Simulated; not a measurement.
# Ca on Pd(100): change of the work function, part 3 of 5

Aim: the work function of Pd(100) at several coverages of Ca (hollow site), and the dipole that each adsorbate carries.

Plane-wave DFT, RPBE, built-in PAW.

So far, work function, upper face (eV): step 2 (the clean slab) 4.92; step 3 (17 atoms, coverage 0.25 ML, cell 2x2) 1.95.

## (4) Adsorbate added, coverage 0.5 ML

System of this step: Ca/Pd(100). The cell holds 18 atoms: 16 Pd and 2 Ca. Its edges and angles: a = 5.501 Å, b = 5.501 Å, c = 26.704 Å, α = 90.0°, β = 90.0°, γ = 90.0°. Vacuum lies along c.

Another coverage, to see how the dipoles act on each other as their distance changes.

input.yaml reads:

```yaml
crystal:
  lattice:
    - [5.5012907576, 0.0, 0.0]
    - [0.0, 5.5012907576, 0.0]
    - [0.0, 0.0, 26.704303308]
  atoms:
    - { symbol: Pd, position: [0.25, 0.25, 0.3370243326] }
    - { symbol: Pd, position: [0.0, 0.0, 0.4098590356] }
    - { symbol: Pd, position: [0.25, 0.25, 0.486747568] }
    - { symbol: Pd, position: [0.0, 0.0, 0.5627982033] }
    - { symbol: Pd, position: [0.25, 0.75, 0.3370243326] }
    - { symbol: Pd, position: [0.0, 0.5, 0.4098590356] }
    - { symbol: Pd, position: [0.25, 0.75, 0.486747568] }
    - { symbol: Pd, position: [0.0, 0.5, 0.5627982033] }
    - { symbol: Pd, position: [0.75, 0.25, 0.3370243326] }
    - { symbol: Pd, position: [0.5, 0.0, 0.4098590356] }
    - { symbol: Pd, position: [0.75, 0.25, 0.486747568] }
    - { symbol: Pd, position: [0.5, 0.0, 0.5627982033] }
    - { symbol: Pd, position: [0.75, 0.75, 0.3370243326] }
    - { symbol: Pd, position: [0.5, 0.5, 0.4098590356] }
    - { symbol: Pd, position: [0.75, 0.75, 0.486747568] }
    - { symbol: Pd, position: [0.5, 0.5, 0.5627982033] }
    - { symbol: Ca, position: [0.25, 0.25, 0.6629756674] }
    - { symbol: Ca, position: [0.75, 0.75, 0.6629756674] }
kpoints:
  mp_grid: { grid: [6, 6, 1] }
hamiltonian:
  xc: rpbe
scf:
  occupations: { method: fermi_dirac, width: 0.1 }
  convergence: { dr2_threshold: 1.0e-08 }
efield:
  axis: 3
  dipole_correction: true
  ramp_position: 0.97
  ramp_width: 0.06
relax:
  f_tol: 0.02
  max_steps: 60
  constraints: [{ sites: [0, 1, 4, 5, 8, 9, 12, 13] }]
output:
  bader: true
  dos: { projected: true, e_range: [-8, 4] }
  write_potential: true
  write_density: true
  volumetric_format: npy
```

The run is started by

```sh
> dft run input.yaml --threads 4 --pin off --max-ram 12288MiB --backend cpu --events-out ev --progress --plain --runs-dir out
```

Numbers of over 12 decimals in the logs are rounded to 6 here.

Output:

```text
[...]
Crystal: 18 atoms, lattice volume = 808.184 Å³
Basis set: ecut = 420 eV, 15741 PW (Γ), exchange–correlation on 80×80×360 points (8 copies of the dense FFT grid, shifted against one another)
Bands: 185, of which v1, the nominal top of the filled ones, is band 154 counted from 1 (153 counted from 0)
Symmetry: 16 space group operations
[...]
k-points: 10 of 36
[...]
SCF iter   1: F=—  HF=-115329.578845 eV  |F-HF|=—  |Δ(HF+E_count)|=         —  Δρ=6.92e-3  dr2=4.16e0  ethr=1.77e-3  p=0.366 e·Å  D=8.19e-2 V/Å  ΔV_dip=-2.19 eV  dr2_dipole=1.31e0  V_vac-E_F(+/−)=2.64/4.83 eV  ⟨swp⟩=10.5  Hψ=8981  notcnv=0  defer=32
[...]
SCF iter  12: F=-115329.460391 eV  HF=-115329.460391 eV  |F-HF|=6.90e-9  |Δ(HF+E_count)|=   1.44e-7  Δρ=6.25e-7  dr2=9.63e-9  ethr=3.25e-12  p=0.295 e·Å  D=6.62e-2 V/Å  ΔV_dip=-1.77 eV  dr2_dipole=1.87e-11  V_vac-E_F(+/−)=3.14/4.90 eV  ⟨swp⟩=14.2  Hψ=13720  notcnv=0
SCF 1 converged in 12 iterations: F = -115329.460391 eV  dr2 = 9.63e-9
[...]
relax step   1: F+E_penalty+E_count = -115329.46039104 eV  Δ(F+E_penalty+E_count) = +0.000e0 eV  max|allowed force component| = 1.276e0 eV/Å  Δτ_max = 0.0000 Å  (12 SCF iters, accepted)
[...]
SCF iter  12: F=-115330.098501 eV  HF=-115330.098501 eV  |F-HF|=2.53e-9  |Δ(HF+E_count)|=   4.68e-8  Δρ=4.80e-7  dr2=5.86e-9  ethr=3.25e-12  p=0.316 e·Å  D=7.07e-2 V/Å  ΔV_dip=-1.89 eV  dr2_dipole=5.75e-13  V_vac-E_F(+/−)=3.01/4.90 eV  ⟨swp⟩=14.4  Hψ=12255  notcnv=0
SCF 2 converged in 12 iterations: F = -115330.098501 eV  dr2 = 5.86e-9
relax step   2: F+E_penalty+E_count = -115330.09850087 eV  Δ(F+E_penalty+E_count) = -6.381e-1 eV  max|allowed force component| = 1.025e0 eV/Å  Δτ_max = 0.1949 Å  (12 SCF iters, accepted)
SCF iter   1: F=—  HF=-115330.514740 eV  |F-HF|=—  |Δ(HF+E_count)|=         —  Δρ=4.59e-3  dr2=7.60e-1  ethr=2.31e-3  p=0.316 e·Å  D=7.07e-2 V/Å  ΔV_dip=-1.89 eV  dr2_dipole=1.78e-2  V_vac-E_F(+/−)=3.03/4.92 eV  ⟨swp⟩=6.7  Hψ=5727  notcnv=0  defer=73
[...]
SCF iter  12: F=-115330.451347 eV  HF=-115330.451347 eV  |F-HF|=1.48e-9  |Δ(HF+E_count)|=   4.64e-8  Δρ=4.53e-7  dr2=5.38e-9  ethr=3.25e-12  p=0.351 e·Å  D=7.85e-2 V/Å  ΔV_dip=-2.10 eV  dr2_dipole=1.66e-11  V_vac-E_F(+/−)=2.81/4.90 eV  ⟨swp⟩=14.8  Hψ=12203  notcnv=0
SCF 3 converged in 12 iterations: F = -115330.451347 eV  dr2 = 5.38e-9
relax step   3: F+E_penalty+E_count = -115330.45134712 eV  Δ(F+E_penalty+E_count) = -3.528e-1 eV  max|allowed force component| = 3.924e-1 eV/Å  Δτ_max = 0.1949 Å  (12 SCF iters, accepted)
[...]
relax step   4: F+E_penalty+E_count = -115330.49311890 eV  Δ(F+E_penalty+E_count) = -4.177e-2 eV  max|allowed force component| = 2.028e-1 eV/Å  Δτ_max = 0.1930 Å  (13 SCF iters, accepted)
[...]
relax step   5: F+E_penalty+E_count = -115330.50199922 eV  Δ(F+E_penalty+E_count) = -8.880e-3 eV  max|allowed force component| = 3.972e-2 eV/Å  Δτ_max = 0.0496 Å  (11 SCF iters, accepted)
SCF iter   1: F=—  HF=-115330.502599 eV  |F-HF|=—  |Δ(HF+E_count)|=         —  Δρ=2.44e-4  dr2=8.95e-4  ethr=2.94e-6  p=0.365 e·Å  D=8.18e-2 V/Å  ΔV_dip=-2.18 eV  dr2_dipole=2.91e-4  V_vac-E_F(+/−)=2.72/4.90 eV  ⟨swp⟩=2.2  Hψ=3244  notcnv=0  defer=74
[...]
SCF iter   9: F=-115330.502243 eV  HF=-115330.502243 eV  |F-HF|=9.20e-9  |Δ(HF+E_count)|=   2.48e-8  Δρ=4.49e-7  dr2=4.20e-9  ethr=3.25e-12  p=0.365 e·Å  D=8.17e-2 V/Å  ΔV_dip=-2.18 eV  dr2_dipole=2.34e-11  V_vac-E_F(+/−)=2.72/4.90 eV  ⟨swp⟩=11.1  Hψ=11109  notcnv=0
SCF 6 converged in 9 iterations: F = -115330.502243 eV  dr2 = 4.20e-9
relax step   6: F+E_penalty+E_count = -115330.50224265 eV  Δ(F+E_penalty+E_count) = -2.434e-4 eV  max|allowed force component| = 5.612e-3 eV/Å  Δτ_max = 0.0039 Å  (9 SCF iters, accepted)
[...]
SCF converged after 9 iterations
Free energy (F): -115330.502243 eV
[...]
Internal energy: -115329.606592 eV  (E = F + TS)
E sigma→0 (E₀):  -115330.054417 eV
Entropy (-TS):   -0.895651 eV (-49.758 meV/atom)
Fermi energy:    4.020902 eV
Dipole field:    D = 0.081728 V/Å  (p = 0.365022 e·Å, saw-weighted, corrected)
Work function:   Φ+ = 2.7177 eV   Φ− = 4.9002 eV
[...]
--- Forces (eV/Å), atoms counted from 1 ---
  atom   1  Pd     0.00000000     0.00000000    -0.40778578
  atom   2  Pd    -0.00000000    -0.00000000     0.41009119
  atom   3  Pd     0.00000000    -0.00000000    -0.00561157
  atom   4  Pd     0.00000000     0.00000000     0.00479487
  atom   5  Pd     0.00000000    -0.00000000    -0.41270939
  atom   6  Pd    -0.00000000     0.00000000     0.41009119
  atom   7  Pd     0.00000000    -0.00000000    -0.00174915
  atom   8  Pd    -0.00000000    -0.00000000     0.00479487
  atom   9  Pd    -0.00000000     0.00000000    -0.41270939
  atom  10  Pd    -0.00000000     0.00000000     0.41009119
  atom  11  Pd     0.00000000     0.00000000    -0.00174915
  atom  12  Pd    -0.00000000    -0.00000000     0.00479487
  atom  13  Pd     0.00000000    -0.00000000    -0.40778578
  atom  14  Pd    -0.00000000     0.00000000     0.41009119
  atom  15  Pd     0.00000000     0.00000000    -0.00561157
  atom  16  Pd    -0.00000000     0.00000000     0.00479487
  atom  17  Ca    -0.00000000     0.00000000    -0.00193102
  atom  18  Ca    -0.00000000     0.00000000    -0.00193102
  max |Σ_I F_I| component: 2.96e-5 eV/Å
--- Band table (eV; the first three rows and the last of 10) ---
  k-point 0: bands = [... 150 lower, 4.0495, 4.0495, 4.4260, 4.4897, 4.5232, 4.6628, 4.6981, 4.8637, ... 27 higher]
  k-point 1: bands = [... 150 lower, 3.9803, 4.0892, 4.1793, 4.2211, 4.2360, 4.2873, 4.4419, 4.7817, ... 27 higher]
  k-point 2: bands = [... 150 lower, 3.8271, 3.8401, 3.9405, 3.9638, 3.9959, 4.0975, 4.1561, 4.2981, ... 27 higher]
  k-point 9: bands = [... 150 lower, 3.2585, 3.2585, 3.9062, 3.9062, 3.9192, 3.9192, 4.1506, 4.1506, ... 27 higher]
--- Relaxed structure (6 steps of the walk, 6 accepted, 0 SCFs on fresh bases) ---
  F+E_penalty+E_count = -115330.50224265 eV   max|allowed force component| = 5.612e-3 eV/Å
  atoms:
    - { symbol: Pd, position: [0.25, 0.25, 0.3370243326] }
    - { symbol: Pd, position: [0.0, 0.0, 0.4098590356] }
    - { symbol: Pd, position: [0.25, 0.25, 0.486974] }
    - { symbol: Pd, position: [0, 0, 0.565482] }
    - { symbol: Pd, position: [0.25, 0.75, 0.3370243326] }
    - { symbol: Pd, position: [0.0, 0.5, 0.4098590356] }
    - { symbol: Pd, position: [0.25, 0.75, 0.487529] }
    - { symbol: Pd, position: [0, 0.5, 0.565482] }
    - { symbol: Pd, position: [0.75, 0.25, 0.3370243326] }
    - { symbol: Pd, position: [0.5, 0.0, 0.4098590356] }
    - { symbol: Pd, position: [0.75, 0.25, 0.487529] }
    - { symbol: Pd, position: [0.5, 0, 0.565482] }
    - { symbol: Pd, position: [0.75, 0.75, 0.3370243326] }
    - { symbol: Pd, position: [0.5, 0.5, 0.4098590356] }
    - { symbol: Pd, position: [0.75, 0.75, 0.486974] }
    - { symbol: Pd, position: [0.5, 0.5, 0.565482] }
    - { symbol: Ca, position: [0.25, 0.25, 0.642896] }
    - { symbol: Ca, position: [0.75, 0.75, 0.642896] }
--- Bader charges: 18 sites ---
  site symbol  charge [e]  shift [e]
     0     Pd     -0.0254     0.0000
     1     Pd      0.0259     0.0000
     2     Pd     -0.0107     0.0000
     3     Pd     -0.4969     0.0001
     4     Pd     -0.0224     0.0000
     5     Pd      0.0259     0.0000
     6     Pd     -0.0135     0.0000
     7     Pd     -0.4969     0.0001
     8     Pd     -0.0224     0.0000
     9     Pd      0.0259     0.0000
    10     Pd     -0.0135     0.0000
    11     Pd     -0.4969     0.0001
    12     Pd     -0.0254     0.0000
    13     Pd      0.0259     0.0000
    14     Pd     -0.0107     0.0000
    15     Pd     -0.4969     0.0001
    16     Ca      1.0140     0.0003
    17     Ca      1.0140     0.0003
  estimated error of the sums over rays = 4.0e-4 e
```

Run time: 5.5 min. Hardware: 4 threads of Arm Neoverse V1, shared host; peak memory 3.6 GiB; 22 min of CPU time.

The steps of the relaxation:

```
step  energy less that of the first step (eV)  largest force component (eV/Å)
   1                                   0.0000                          1.2756
   2                                  -0.6381                          1.0245
   3                                  -0.9910                          0.3924
   4                                  -1.0327                          0.2028
   5                                  -1.0416                          0.0397
   6                                  -1.0419                          0.0056
```

Forces are held to the 16 operations that the run works with; a distortion that breaks them can't arise in this run.

The atoms that moved most (Å):

```
atom     dx     dy      dz  length
Ca18  0.000  0.000  -0.536   0.536
Ca17  0.000  0.000  -0.536   0.536
 Pd4  0.000  0.000   0.072   0.072
 Pd8  0.000  0.000   0.072   0.072
Pd16  0.000  0.000   0.072   0.072
Pd12  0.000  0.000   0.072   0.072
 Pd7  0.000  0.000   0.021   0.021
Pd11  0.000  0.000   0.021   0.021
```

Numbers from this step:

- energy at zero smearing: -115330.0544 eV
- work function, upper face: 2.718 eV
- work function, lower face: 4.900 eV
- dipole along the normal: 0.3650 e·Å
- step between the vacuum levels: -2.183 eV

Running mean over 1.945 Å of the planar mean; the ramp of the sawtooth is left out. The electron's electrostatic potential energy less the Fermi level by z:

z (Å), electron's electrostatic potential energy less the Fermi level (eV) and a bar from the least value:
```
      3.5       4.90 ##############################
      4.0       4.90 ##############################
      4.5       4.90 ##############################
      5.0       4.90 ##############################
      5.5       4.89 ##############################
      6.0       4.86 ##############################
      6.5       4.75 ##############################
      7.0       4.33 #############################
      7.5       2.52 #########################
      8.0      -1.82 ###############
      8.5      -6.29 #####
      9.0      -8.15 #
      9.5      -8.45 
     10.0      -8.50 
     10.5      -8.51 
     11.0      -8.41 
     11.5      -7.80 ##
     12.0      -7.38 ###
     12.5      -7.84 ##
     13.0      -8.29 
     13.5      -7.78 ##
     14.0      -7.17 ###
     14.5      -7.60 ##
     15.0      -8.31 
     15.5      -7.84 ##
     16.0      -5.96 ######
     16.5      -4.33 #########
     17.0      -4.17 ##########
     17.5      -4.15 ##########
     18.0      -2.63 #############
     18.5      -0.28 ##################
     19.0       1.30 ######################
     19.5       2.03 ########################
     20.0       2.40 ########################
     20.5       2.58 #########################
     21.0       2.65 #########################
     21.5       2.69 #########################
     22.0       2.71 #########################
     22.5       2.71 #########################
     23.0       2.72 #########################
     23.5       2.72 #########################
```

The density of states has structure finer than the step of the table below, so its rows give means over 0.25 eV, whole bins alone (the curve runs from -8 to 1.98 eV). Peaks (eV: height): -3.040: 59.0, -2.800: 70.5, -2.590: 73.6, -2.350: 62.3, -2.230: 61.1, -2.170: 61.5, -0.090: 64.9.

Table of density of states by energy, zero at the Fermi level; means over each step:

energy (eV), density of states (states/eV a cell) and a bar:
```
    -6.50        0.0 
    -6.25        0.4 
    -6.00        1.2 #
    -5.75        1.3 #
    -5.50        1.3 #
    -5.25        1.5 #
    -5.00        3.2 ##
    -4.75        6.7 ####
    -4.50       23.4 #############
    -4.25       32.7 ###################
    -4.00       35.3 ####################
    -3.75       31.5 ##################
    -3.50       35.1 ####################
    -3.25       26.7 ###############
    -3.00       27.8 ################
    -2.75       35.2 ####################
    -2.50       37.5 #####################
    -2.25       53.0 ##############################
    -2.00       30.9 #################
    -1.75       39.2 ######################
    -1.50       39.8 #######################
    -1.25       36.0 ####################
    -1.00       37.6 #####################
    -0.75       42.4 ########################
    -0.50       35.0 ####################
    -0.25       37.2 #####################
     0.00       32.6 ##################
     0.25       11.3 ######
     0.50        7.5 ####
     0.75        7.9 ####
     1.00        8.0 #####
     1.25        7.3 ####
     1.50        7.4 ####
     1.75        6.8 ####
```

Projected DOS per atom over height of the atomic layer and energy from the Fermi level. Layers: Pd4 Pd4 Pd4 Pd4 Ca2 from below.

Ten even steps from '_' (0.00 states/eV) to '@' (2.90 states/eV), each cell a mean:
```
__________
__________
__________
..__..____
**##**::..
%%##**++__
@@**%%**__
%%==##%%..
##==**@@..
@@@@##@@__
==++**##..
++++++%%__
++##**##__
==@@%%==__
..==--..__
__________
__________
__________
__________
__________
__________
__________
```
Columns: height of the atomic layer (Å) from 9 to 17.2; rows upwards: energy from the Fermi level (eV) from -7.96 to 1.95.

The relaxation took 6 steps and lowered the energy by 1.0 eV; the largest force on the free atoms ends at 0.0056 eV/Å.

The covered face has 2.72 eV, -2.21 eV against the clean one; the bare back face has moved by -0.02 eV, a measure of how thin the slab is.

## (5) Work function against coverage

This step: plane-wave DFT, RPBE, built-in PAW; work function against coverage.

The runs are now put side by side.

Numbers from this step:

| Quantity | Value |
| --- | --- |
| work function of the clean face | 4.923 eV |
| largest change of the work function | -2.977 eV |

Table of work function of the covered face by coverage:

```
coverage (adsorbates/nm²)  work function of the covered face (eV)
                     0.00                                    4.92
                     3.30                                    1.95
                     6.61                                    2.72
```

The dipole per adsorbate comes from the change of the cell's dipole. Coverage, by row:

```
coverage (1/nm²)  coverage (ML)  work function (eV)  change (eV)  dipole per adsorbate, positive end outwards (debye)  mean height of the added atoms over the highest substrate atom (Å)
           3.304           0.25               1.946       -2.977                                                2.385                                                               1.971
           6.608            0.5               2.718       -2.205                                                 0.88                                                               2.067
```

## (6) The slab at 0.25 ML, atoms frozen

This step: plane-wave DFT, RPBE, built-in PAW.

System of this step: Ca/Pd(100). The cell holds 17 atoms: 16 Pd and 1 Ca. Cell: a = 5.501 Å, b = 5.501 Å, c = 26.704 Å, α = 90.0°, β = 90.0°, γ = 90.0°. Vacuum lies along c.

To see where the charge goes, the covered slab, the bare substrate and the adsorbate layer are each run at the same frozen positions and on the same grid.

input.yaml reads:

```yaml
crystal:
  lattice:
    - [5.5012907576, 0.0, 0.0]
    - [0.0, 5.5012907576, 0.0]
    - [0.0, 0.0, 26.704303308]
  atoms:
    - { symbol: Pd, position: [0.25, 0.25, 0.3370243326] }
    - { symbol: Pd, position: [0.0, 0.0, 0.4098590356] }
    - { symbol: Pd, position: [0.25, 0.25, 0.4881970857] }
    - { symbol: Pd, position: [-0.0033777429, -0.0033777429, 0.5645017909] }
    - { symbol: Pd, position: [0.25, 0.75, 0.3370243326] }
    - { symbol: Pd, position: [0.0, 0.5, 0.4098590356] }
    - { symbol: Pd, position: [0.25, 0.75, 0.4872725835] }
    - { symbol: Pd, position: [-0.0033777429, 0.5033777429, 0.5645017909] }
    - { symbol: Pd, position: [0.75, 0.25, 0.3370243326] }
    - { symbol: Pd, position: [0.5, 0.0, 0.4098590356] }
    - { symbol: Pd, position: [0.75, 0.25, 0.4872725835] }
    - { symbol: Pd, position: [0.5033777429, -0.0033777429, 0.5645017909] }
    - { symbol: Pd, position: [0.75, 0.75, 0.3370243326] }
    - { symbol: Pd, position: [0.5, 0.5, 0.4098590356] }
    - { symbol: Pd, position: [0.75, 0.75, 0.4859073653] }
    - { symbol: Pd, position: [0.5033777429, 0.5033777429, 0.5645017909] }
    - { symbol: Ca, position: [0.25, 0.25, 0.6383185622] }
kpoints:
  mp_grid: { grid: [6, 6, 1] }
hamiltonian:
  xc: rpbe
scf:
  occupations: { method: fermi_dirac, width: 0.1 }
  convergence: { dr2_threshold: 1.0e-08 }
efield:
  axis: 3
  dipole_correction: true
  ramp_position: 0.97
  ramp_width: 0.06
output:
  write_potential: true
  write_density: true
  volumetric_format: npy
```

Output:

```text
[...]
Crystal: 17 atoms, lattice volume = 808.184 Å³
Basis set: ecut = 420 eV, 15741 PW (Γ)
Bands: 179, of which v1, the nominal top of the filled ones, is band 149 counted from 1 (148 counted from 0)
Symmetry: 8 space group operations
[...]
k-points: 10 of 36
[...]
SCF iter   1: F=—  HF=-113507.856740 eV  |F-HF|=—  |Δ(HF+E_count)|=         —  Δρ=6.91e-3  dr2=1.48e0  ethr=1.77e-3  p=0.448 e·Å  D=1.00e-1 V/Å  ΔV_dip=-2.68 eV  dr2_dipole=3.79e-2  V_vac-E_F(+/−)=2.14/4.81 eV  ⟨swp⟩=8.0  Hψ=8018  notcnv=0  defer=47
[...]
SCF iter  13: F=-113507.795879 eV  HF=-113507.795879 eV  |F-HF|=2.94e-9  |Δ(HF+E_count)|=   1.25e-8  Δρ=5.98e-7  dr2=6.94e-9  ethr=3.36e-12  p=0.496 e·Å  D=1.11e-1 V/Å  ΔV_dip=-2.96 eV  dr2_dipole=1.07e-9  V_vac-E_F(+/−)=1.95/4.91 eV  ⟨swp⟩=14.6  Hψ=5917  notcnv=0
SCF 1 converged in 13 iterations: F = -113507.795879 eV  dr2 = 6.94e-9
[...]
SCF converged after 13 iterations
Free energy (F): -113507.795879 eV
[...]
Internal energy: -113506.841287 eV  (E = F + TS)
E sigma→0 (E₀):  -113507.318583 eV
Entropy (-TS):   -0.954592 eV (-56.152 meV/atom)
Fermi energy:    3.797597 eV
Dipole field:    D = 0.110971 V/Å  (p = 0.495629 e·Å, saw-weighted, corrected)
Work function:   Φ+ = 1.9452 eV   Φ− = 4.9086 eV
[...]
--- Band table (eV; the first three rows and the last of 10) ---
  k-point 0: bands = [... 145 lower, 3.7795, 3.8500, 3.8500, 4.1922, 4.2596, 4.4257, 4.4396, 4.8166, ... 26 higher]
  k-point 1: bands = [... 145 lower, 3.7077, 3.8892, 3.9672, 4.0146, 4.1303, 4.1781, 4.1955, 4.2189, ... 26 higher]
  k-point 2: bands = [... 145 lower, 3.6329, 3.6485, 3.6756, 3.7251, 3.7574, 3.8382, 3.8905, 3.9333, ... 26 higher]
  k-point 9: bands = [... 145 lower, 3.1714, 3.1757, 3.2016, 3.7116, 3.7116, 3.7159, 3.7332, 4.2553, ... 26 higher]
```

Run time: 66 s. Hardware: 4 threads; peak memory 3.4 GiB.

Reading the cycles: dr2 is the Hartree energy of the density residual (eV), the measure of convergence; HF is the Harris–Foulkes estimate of the energy, which meets the free energy F at convergence.

Numbers from this step:

```yaml
energy_at_zero_smearing: -113507.3186 eV
work_function_upper_face: 1.945 eV
work_function_lower_face: 4.909 eV
dipole_along_the_normal: 0.4956 e·Å
step_between_the_vacuum_levels: -2.963 eV
```

The work function of the upper face is 1.95 eV.

(Continued in part 4 of 5.)

[Logs are printed without paths, hosts, clocks, repeated set-up lines and the standing remarks that a program may print on its own settings, such as how far it seeks lower states.]

[Hosts, paths, dates, database ids (printed as entryN), source tags and the programs' standing remarks are cut or masked in the printed files.]

[Maps of the electrostatic potential energy from the program leave out the sawtooth potential of an applied field or a dipole correction, so their vacuum need not be flat; planar profiles and work functions include it.]

[The density of states shown here was stored with 400 of the rows of the run's finer table, so its peaks can read low, often by over a quarter, or be missed, and its means over a window can be off by a tenth or more.]
